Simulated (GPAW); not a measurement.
# Fe2 V8 Fe2 001: which magnetic order is lowest

A self-consistent run ends on one state, which hangs on the start. Several orders of Fe2 V8 Fe2 001 are started in GPAW and their energies compared.

Main program and level: GPAW 26.7.0; PBE; plane waves with GPAW's PAW setups, scalar-relativistic.

This is a report of a sequence of runs, with most program output left out.

**1. Set-up**

The cell holds 12 atoms: 4 Fe and 8 V. Cell: a = 3.024 Å, b = 3.024 Å, c = 27.970 Å, α = 90.0°, β = 90.0°, γ = 90.0°. ideal sites on the substrate's mesh, layer spacings from atomic volumes, unrelaxed, 12 A of vacuum. Vacuum lies along c.

Coordinates:

```cif
data_structure
_symmetry_space_group_name_H-M 'P 1'
_symmetry_Int_Tables_number 1
_cell_length_a 3.0240
_cell_length_b 3.0240
_cell_length_c 27.9701
_cell_angle_alpha 90.000
_cell_angle_beta 90.000
_cell_angle_gamma 90.000
_cell_volume 255.77
loop_
_atom_site_label
_atom_site_type_symbol
_atom_site_fract_x
_atom_site_fract_y
_atom_site_fract_z
_atom_site_occupancy
Fe1 Fe 0.00000 0.00000 0.21452 1
Fe2 Fe 0.50000 0.50000 0.26065 1
V3 V 0.00000 0.00000 0.31075 1
V4 V 0.50000 0.50000 0.36482 1
V5 V 0.00000 0.00000 0.41889 1
V6 V 0.50000 0.50000 0.47297 1
V7 V 0.00000 0.00000 0.52704 1
V8 V 0.50000 0.50000 0.58111 1
V9 V 0.00000 0.00000 0.63518 1
V10 V 0.50000 0.50000 0.68925 1
Fe11 Fe 0.00000 0.00000 0.73935 1
Fe12 Fe 0.50000 0.50000 0.78548 1
```

**2. Order 1, typed as ferro ++++**

Parallel moments need no larger cell; this start tests for a ferromagnetic state only.

order1.py

```python
import json
import numpy as np
from ase import Atoms
from ase.parallel import paropen, parprint
from gpaw import GPAW

atoms = Atoms(['Fe', 'Fe', 'V', 'V', 'V', 'V', 'V', 'V', 'V', 'V', 'Fe', 'Fe'],
    cell=[[3.024, 0.0, 0.0],
         [0.0, 3.024, 0.0],
         [0.0, 0.0, 27.9701]],
    scaled_positions=[[0.0, 0.0, 0.214515],
         [0.5, 0.5, 0.260649],
         [0.0, 0.0, 0.310752],
         [0.5, 0.5, 0.364823],
         [0.0, 0.0, 0.418894],
         [0.5, 0.5, 0.472965],
         [0.0, 0.0, 0.527035],
         [0.5, 0.5, 0.581106],
         [0.0, 0.0, 0.635177],
         [0.5, 0.5, 0.689248],
         [0.0, 0.0, 0.739351],
         [0.5, 0.5, 0.785485]],
    pbc=True,
    magmoms=[2.6, 2.6, 0.0, 0.0, 0.0, 0.0, 0.0, 0.0, 0.0, 0.0, 2.6, 2.6])
atoms.calc = GPAW(mode={'name': 'pw', 'ecut': 450},
    xc='PBE',
    kpts={'size': (20, 20, 1), 'gamma': True},
    occupations={'name': 'fermi-dirac', 'width': 0.05},
    convergence={'density': 1e-05, 'energy': 1e-05},
    maxiter=250,
    mixer={'name': 'pulay', 'beta': 0.03, 'nmaxold': 8, 'weight': 100},
    symmetry={'tolerance': 1e-4},
    txt='order1.txt')
e = atoms.get_potential_energy(force_consistent=True)
res = {'free_energy': e, 'energy_sigma0': atoms.get_potential_energy(), 'fermi_energy': atoms.calc.get_fermi_level()}
res['moments'] = atoms.get_magnetic_moments().tolist()
res['total'] = atoms.get_magnetic_moment()
parprint('site moments (muB):', np.round(res['moments'], 3))
parprint(f"total moment: {res['total']:.3f} muB")
parprint(f'free energy: {e:.6f} eV')
atoms.calc.write('order1.gpw')
with paropen('results.json', 'w') as f:
    json.dump(res, f)
```

On the command line:

```sh
> OMP_NUM_THREADS=1 mpirun -n 8 gpaw python order1.py > order1.log
```

It took 20 min on 8 MPI ranks of Arm Neoverse V1, shared host; peak memory 3.3 GiB.

Spin moment in the augmentation sphere by atom:

| atom | spin moment in the augmentation sphere (μB) |
| --- | --- |
| Fe1 | 2.94 |
| Fe2 | 1.97 |
| V3 | -0.47 |
| V4 | -0.01 |
| V5 | 0.01 |
| V6 | -0.03 |
| V7 | -0.03 |
| V8 | 0.01 |
| V9 | -0.01 |
| V10 | -0.47 |
| Fe11 | 1.97 |
| Fe12 | 2.94 |

Numbers from this step:

| Quantity | Value |
| --- | --- |
| magnetization | 8.850 μB |
| final state | ferrimagnetic |

After 83 cycles the largest moment stands at 2.94 μB.

**3. Run 2 (antiferro ++--)**

Reversing part of the moments tests the sign of the couplings between them.

order2.py is the script of step 2 with these lines changed:

```diff
@@ -23,3 +23,3 @@
     pbc=True,
-    magmoms=[2.6, 2.6, 0.0, 0.0, 0.0, 0.0, 0.0, 0.0, 0.0, 0.0, 2.6, 2.6])
+    magmoms=[2.6, 2.6, 0.0, 0.0, 0.0, 0.0, 0.0, 0.0, 0.0, 0.0, -2.6, -2.6])
 atoms.calc = GPAW(mode={'name': 'pw', 'ecut': 450},
@@ -32,3 +32,3 @@
     symmetry={'tolerance': 1e-4},
-    txt='order1.txt')
+    txt='order2.txt')
 e = atoms.get_potential_energy(force_consistent=True)
@@ -40,3 +40,3 @@
 parprint(f'free energy: {e:.6f} eV')
-atoms.calc.write('order1.gpw')
+atoms.calc.write('order2.gpw')
 with paropen('results.json', 'w') as f:
```

On the command line:

```sh
> OMP_NUM_THREADS=1 mpirun -n 8 gpaw python order2.py > order2.log
```

It took 20 min on 8 MPI ranks; peak memory 3.3 GiB.

Spin moment in the augmentation sphere by atom:

| atom | spin moment in the augmentation sphere (μB) |
| --- | --- |
| Fe1 | 2.94 |
| Fe2 | 1.97 |
| V3 | -0.46 |
| V4 | -0.02 |
| V5 | -0.01 |
| V6 | -0.01 |
| V7 | 0.01 |
| V8 | 0.01 |
| V9 | 0.02 |
| V10 | 0.46 |
| Fe11 | -1.97 |
| Fe12 | -2.94 |

This step gave:

```
magnetization : 0 μB
final state   : antiferromagnetic
```

It lies level with the first start, and its largest moment is 2.94 μB against 2.94 μB.

**4. Run 3 (no spin polarisation)**

This run holds no moments, which gives a state to set the others against.

nospin.py is the script of step 3 with these lines changed:

```diff
@@ -22,4 +22,3 @@
          [0.5, 0.5, 0.785485]],
-    pbc=True,
-    magmoms=[2.6, 2.6, 0.0, 0.0, 0.0, 0.0, 0.0, 0.0, 0.0, 0.0, -2.6, -2.6])
+    pbc=True)
 atoms.calc = GPAW(mode={'name': 'pw', 'ecut': 450},
@@ -32,11 +31,7 @@
     symmetry={'tolerance': 1e-4},
-    txt='order2.txt')
+    txt='nospin.txt')
 e = atoms.get_potential_energy(force_consistent=True)
 res = {'free_energy': e, 'energy_sigma0': atoms.get_potential_energy(), 'fermi_energy': atoms.calc.get_fermi_level()}
-res['moments'] = atoms.get_magnetic_moments().tolist()
-res['total'] = atoms.get_magnetic_moment()
-parprint('site moments (muB):', np.round(res['moments'], 3))
-parprint(f"total moment: {res['total']:.3f} muB")
 parprint(f'free energy: {e:.6f} eV')
-atoms.calc.write('order2.gpw')
+atoms.calc.write('nospin.gpw')
 with paropen('results.json', 'w') as f:
```

On the command line:

```sh
> OMP_NUM_THREADS=1 mpirun -n 8 gpaw python nospin.py > nospin.log
```

It took 6.5 min on 8 MPI ranks; peak memory 2.7 GiB; 52 min of CPU time.

This step gave:

```yaml
final_state: non-magnetic (no spin polarisation)
```

It lies 604 meV a seeded atom over the first start.

**5. The states side by side**

These are free energies at a smearing of 0.05 eV, so its entropy term is in the differences. They are divided by the number of seeded atoms, so that cells of unlike size compare.

Orders:

| start | final state | typed order kept | energy over the lowest (meV a seeded atom) | largest site moment (μB) | net moment (μB a primitive cell) | mesh matched | CPU time (s) |
| --- | --- | --- | --- | --- | --- | --- | --- |
| ferro ++++ | ferrimagnetic | yes | 0 | 2.942 | 8.85 | yes | 9381 |
| antiferro ++-- | antiferromagnetic | yes | 0.04506 | 2.944 | 0 | yes | 9468 |
| no spin polarisation | non-magnetic | - | 603.6 | 0 | 0 | yes | 3128 |

**6. Outcome**

```json
{"lowest state found": "ferrimagnetic (typed ferro ++++)", "largest site moment": "2.94 μB", "next state": "antiferromagnetic, 0.0451 meV a seeded atom higher", "energy gained by spin polarisation": "604 meV a seeded atom"}
```

**Reading.** The lowest state found is ferrimagnetic, reached from the start ferro ++++, with moments up to 2.94 μB. The two lowest states lie so close that the mesh, the functional or spin–orbit coupling could swap them. Only 3 starts are shown; other collinear patterns, canted and longer-period orders are not.

[Logs and program files are shortened in this print: banners, set-up blocks, solver, clock and traceback lines can be left out without a mark of their own.]

[Logs are printed without paths, hosts, clocks, repeated set-up lines and the standing remarks that a program may print on its own settings, such as how far it seeks lower states.]

[Hosts, paths, dates, database ids (printed as entryN), source tags and the programs' standing remarks are cut or masked in the printed files.]

[Where a cell is said to come from a database of computed structures, the database is the Materials Project.]
